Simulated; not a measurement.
# Cost against accuracy for a junction: linear W chain, part 4 of 4

How cheap may the settings be?

DFT PBE, plane waves, PAW; relaxation of a chain's period (the session's first sound run).

So far, conductance of the junction (G₀): step 3 (the open system, lattice sites 14, setting base run) 3.35; step 8 (box width 6 Å) 3.27; step 9 (box width 10 Å) 3.36; step 11 (cutoff 330 eV) 3.35; step 12 (cutoff 550 eV) 3.35.

## Step 14: The open system, smearing width 0.02 eV

Level of this step: DFT PBE, plane waves, PAW; transmission of a junction in a chain.

From the base run, the smearing is changed: with few k-points along the long cell it bears on where the Fermi level falls and on how levels near it are filled.

input.yaml

```yaml
crystal:
  lattice:
    - [7.5, 0.0, 0.0]
    - [0.0, 7.5, 0.0]
    - [0.0, 0.0, 31.1846573983]
  atoms:
    - { symbol: W, position: [0.5, 0.5, 0.0] }
    - { symbol: W, position: [0.5, 0.5, 0.073531254] }
    - { symbol: W, position: [0.5, 0.5, 0.147062508] }
    - { symbol: W, position: [0.5, 0.5, 0.220593761] }
    - { symbol: W, position: [0.5, 0.5, 0.294125015] }
    - { symbol: W, position: [0.5, 0.5, 0.367656269] }
    - { symbol: W, position: [0.5, 0.5, 0.441187523] }
    - { symbol: Si, position: [0.5, 0.5, 0.5] }
    - { symbol: W, position: [0.5, 0.5, 0.558812477] }
    - { symbol: W, position: [0.5, 0.5, 0.632343731] }
    - { symbol: W, position: [0.5, 0.5, 0.705874985] }
    - { symbol: W, position: [0.5, 0.5, 0.779406239] }
    - { symbol: W, position: [0.5, 0.5, 0.852937492] }
    - { symbol: W, position: [0.5, 0.5, 0.926468746] }
kpoints:
  mp_grid: { grid: [1, 1, 4] }
scf:
  occupations: { method: fermi_dirac, width: 0.02 }
hamiltonian:
  xc: pbe
output:
  transmission:
    e_range: [-2, 2]
    de: 0.035
    kmesh: [1, 1]
    reduced_basis: true
    leads: [[13, 0]]
  write_potential: true
  write_density: true
  volumetric_format: npy
```

On the command line:

```sh
$ dft run input.yaml --threads 4 --pin off --max-ram 8192MiB --backend cpu --events-out ev --progress --plain --runs-dir out
```

Numbers of over 12 decimals in the logs are rounded to 6 here.

The log of the run:

```text
[...]
Crystal: 14 atoms, lattice volume = 1754.137 Å³
Basis set: ecut = 420 eV, 34345 PW (Γ)
Bands: 112, of which v1, the nominal top of the filled ones, is band 93 counted from 1 (92 counted from 0)
Symmetry: 16 space group operations
[...]
k-points: 3 of 4
[...]
basis      : 497 plane waves across, 39 finite elements along
  points     : 1, standing for a mesh of 1 x 1
[...]
filled         : 12.5 meV over the level at which it is neutral
    channels       : 6.000000e0 a spin
[...]
junction   : crystal 0 to crystal 0, 0.45 to 29.34 Å
    transmission   : 3.405193e0 a spin
[...]
conductance    : 4.6757e14 S/m² at 300 K (4.6746e14 on every other energy)
[...]
resistance     : 9.2875e-4 Ω µm² beyond half of each lead's own
[key lines of the parts left out:]
SCF converged after 11 iterations
Free energy (F): -135555.043126 eV
Fermi energy:    -1.307558 eV
```

Elapsed: 39 s, on 4 threads of Intel Xeon Platinum 8488C (Sapphire Rapids), shared host; peak memory 3 GiB.

The conductance is 3.39 G₀, with 6 channels a spin open in the lead. The conductance lies +1.3 % from that of the first transmission run. The lead's Hamiltonian steps by 19.8 meV, which the program lets pass, though it counts in the error estimate.

## Step 15: The series together

Times are for 4 threads of Intel Xeon Platinum 8488C (Sapphire Rapids), shared host. The series side by side:

| no. | setting | conductance at 300 K (G₀) | step of the lead's Hamiltonian (meV) | time | memory (GiB) |
| --- | --- | --- | --- | --- | --- |
| 1 | base run | 3.351 | 10.3 | 36 s | 3.0 |
| 2 | 10 atoms | 3.266 | 23.7 | 25 s | 2.1 |
| 3 | 22 atoms | 3.330 | 7.7 | 58 s | 4.8 |
| 4 | box 6 Å | 3.268 | 16.5 | 24 s | 2.0 |
| 5 | box 10 Å | 3.359 | 11.9 | 96 s | 5.1 |
| 6 | cutoff 330 eV | 3.351 | 10.2 | 24 s | 2.2 |
| 7 | cutoff 550 eV | 3.350 | 10.3 | 59 s | 4.3 |
| 8 | smearing 0.02 eV | 3.394 | 19.8 | 39 s | 3.0 |

The runs together. Table of transmission by energy, zero at the Fermi level:

| energy (eV) | base run | 10 atoms | box 6 Å | box 10 Å | cutoff 550 eV | smearing 0.02 eV |
| --- | --- | --- | --- | --- | --- | --- |
| -2.000 | 2.96 | 2.93 | 2.95 | 2.96 | 2.96 | 2.97 |
| -1.790 | 2.94 | 2.90 | 2.94 | 2.94 | 2.94 | 2.94 |
| -1.615 | 2.92 | 2.89 | 2.92 | 2.92 | 2.92 | 2.91 |
| -1.405 | 2.89 | 2.88 | 2.90 | 2.90 | 2.89 | 2.88 |
| -1.195 | 2.87 | 2.88 | 2.86 | 2.88 | 2.87 | 2.86 |
| -0.985 | 2.86 | 2.88 | 2.84 | 2.87 | 2.86 | 2.85 |
| -0.810 | 2.87 | 2.88 | 2.84 | 2.87 | 2.87 | 2.86 |
| -0.600 | 2.93 | 2.93 | 2.92 | 2.94 | 2.93 | 2.95 |
| -0.390 | 3.06 | 3.04 | 3.04 | 3.07 | 3.06 | 3.07 |
| -0.215 | 3.20 | 3.18 | 3.17 | 3.20 | 3.20 | 3.23 |
| -0.005 | 3.36 | 3.27 | 3.27 | 3.37 | 3.36 | 3.41 |
| 0.065 | 3.34 | 3.27 | 3.28 | 3.35 | 3.34 | 3.36 |
| 0.205 | 3.29 | 3.26 | 3.25 | 3.30 | 3.29 | 3.28 |
| 0.415 | 3.24 | 3.25 | 3.18 | 3.26 | 3.24 | 3.24 |
| 0.590 | 3.22 | 3.24 | 3.15 | 3.24 | 3.22 | 3.21 |
| 0.800 | 3.20 | 3.23 | 3.14 | 3.23 | 3.20 | 3.19 |
| 1.010 | 3.24 | 3.23 | 3.13 | 3.26 | 3.24 | 3.25 |
| 1.185 | 3.24 | 3.22 | 3.12 | 3.25 | 3.24 | 3.25 |
| 1.395 | 3.15 | 3.17 | 3.07 | 3.11 | 3.15 | 3.14 |
| 1.605 | 2.97 | 3.01 | 2.99 | 2.76 | 2.97 | 2.95 |
| 1.815 | 2.58 | 2.65 | 2.93 | 1.38 | 2.58 | 2.54 |

The runs together. Open channels of the lead against energy, zero at the Fermi level:

| energy (eV) | base run | 10 atoms | box 6 Å | box 10 Å | cutoff 550 eV | smearing 0.02 eV |
| --- | --- | --- | --- | --- | --- | --- |
| -2.0000 | 4 | 4 | 4 | 4 | 4 | 4 |
| -1.7550 | 4 | 4 | 4 | 4 | 4 | 4 |
| -1.5100 | 4 | 4 | 4 | 4 | 4 | 4 |
| -1.2650 | 4 | 4 | 4 | 4 | 4 | 4 |
| -0.9850 | 4 | 4 | 4 | 4 | 4 | 4 |
| -0.7400 | 4 | 4 | 5 | 4 | 4 | 4 |
| -0.4950 | 6 | 6 | 6 | 6 | 6 | 6 |
| -0.2500 | 6 | 6 | 6 | 6 | 6 | 6 |
| -0.0050 | 6 | 6 | 6 | 6 | 6 | 6 |
| 0.2400 | 6 | 6 | 6 | 6 | 6 | 6 |
| 0.4850 | 6 | 6 | 6 | 6 | 6 | 6 |
| 0.7650 | 6 | 6 | 6 | 6 | 6 | 6 |
| 1.0100 | 6 | 6 | 6 | 6 | 6 | 6 |
| 1.2550 | 6 | 6 | 6 | 6 | 6 | 6 |
| 1.5000 | 6 | 6 | 6 | 6 | 6 | 6 |
| 1.7450 | 4 | 6 | 4 | 6 | 4 | 4 |

## Step 16: Outcome

```yaml
conductance_base_run: 3.35 G₀
conductance_10_atoms: 3.27 G₀
conductance_22_atoms: 3.33 G₀
conductance_box_6_a: 3.27 G₀
conductance_box_10_a: 3.36 G₀
conductance_cutoff_330_ev: 3.35 G₀
conductance_cutoff_550_ev: 3.35 G₀
conductance_smearing_0p02_ev: 3.39 G₀
```

Against the base run the conductance moves most with 10 atoms (3 %), box 6 Å (2 %) and smearing 0.02 eV (1 %), and least with cutoff 550 eV (0.0 %). Among the settings finer than the base, smearing 0.02 eV moves it by 1.3 %, 22 atoms moves it by 0.6 %, box 10 Å moves it by 0.3 % and cutoff 550 eV moves it by 0.0 %, so the base run is converged to a few per cent in these settings. The junction was not relaxed: its bonds were set from the chain's period and covalent radii. Transport is coherent and elastic here: the atoms are frozen, so scattering by vibrations plays no part. Spin-orbit coupling is left out, which matters for the bands of heavy atoms. A junction with open d shells ran without spin, and none was tried there; atoms at the junction may want a moment. The lead's cell of one atom keeps the chain straight and evenly spaced; a zigzag or dimerised form may lie lower.

[Logs are printed without paths, hosts, clocks, repeated set-up lines and the standing remarks that a program may print on its own settings, such as how far it seeks lower states.]

[Hosts, paths, dates, database ids (printed as entryN), source tags and the programs' standing remarks are cut or masked in the printed files.]
